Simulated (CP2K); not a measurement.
Two runs for the C K edge of methyl vinyl ether. Run A: CP2K XAS_TDP, all-electron GAPW, PBEh(45%), aug-cc-pVDZ, TDA, no relativity. Run B differs in one setting.

First lines with a strength over 0.0015. A:

```tsv
atom	energy (eV)	states	strength, one atom
C1 (bonded to C and 2 H)	281.25	1	0.0449
	283.69	1	0.0064
	284.19	1	0.0112
	284.57	1	0.0032
	285.01	1	0.0029
C2 (bonded to C, O and H)	282.71	1	0.0592
	285.39	1	0.0203
	286.47	1	0.0031
	286.51	1	0.0038
	286.64	1	0.0104
C4 (bonded to O and 3 H)	284.91	1	0.0349
	285.41	1	0.0046
	285.67	1	0.0206
	285.97	1	0.0233
	286.62	1	0.0033
```

B:

```tsv
atom	energy (eV)	states	strength, one atom
C1 (bonded to C and 2 H)	281.55	1	0.0450
	283.99	1	0.0064
	284.48	1	0.0111
	284.85	1	0.0032
	285.30	1	0.0028
C2 (bonded to C, O and H)	283.01	1	0.0592
	285.69	1	0.0204
	286.77	1	0.0032
	286.81	1	0.0032
	286.94	1	0.0108
C4 (bonded to O and 3 H)	285.21	1	0.0350
	285.71	1	0.0046
	285.97	1	0.0206
	286.27	1	0.0232
	286.91	1	0.0033
```

Which was it: the basis, the functional, scalar relativity switched on, GW2X switched on?

Scalar relativity switched on. Relativity shifts all lines of an element by nearly the same amount and keeps their strengths. Against PBEh(45%) in aug-cc-pVDZ, the leading lines move by +0.30 eV (C1, to 281.55), +0.30 eV (C2, to 283.01) and +0.30 eV (C4, to 285.21).

What the underlying runs cost (CP2K, core-level spectrum, PBEh(45%), all-electron, C3H6O, 10 atoms, basis aug-cc-pVDZ): 2 runs, 69 to 70 s each, on 2 threads of Arm Neoverse V2, shared host.

[Banner, clock and machine lines of the logs are left out without a mark of their own.]

[Logs are printed without paths, hosts, clocks, repeated set-up lines and the standing remarks that a program may print on its own settings, such as how far it seeks lower states.]

[Hosts, paths, dates, database ids (printed as entryN), source tags and the programs' standing remarks are cut or masked in the printed files.]
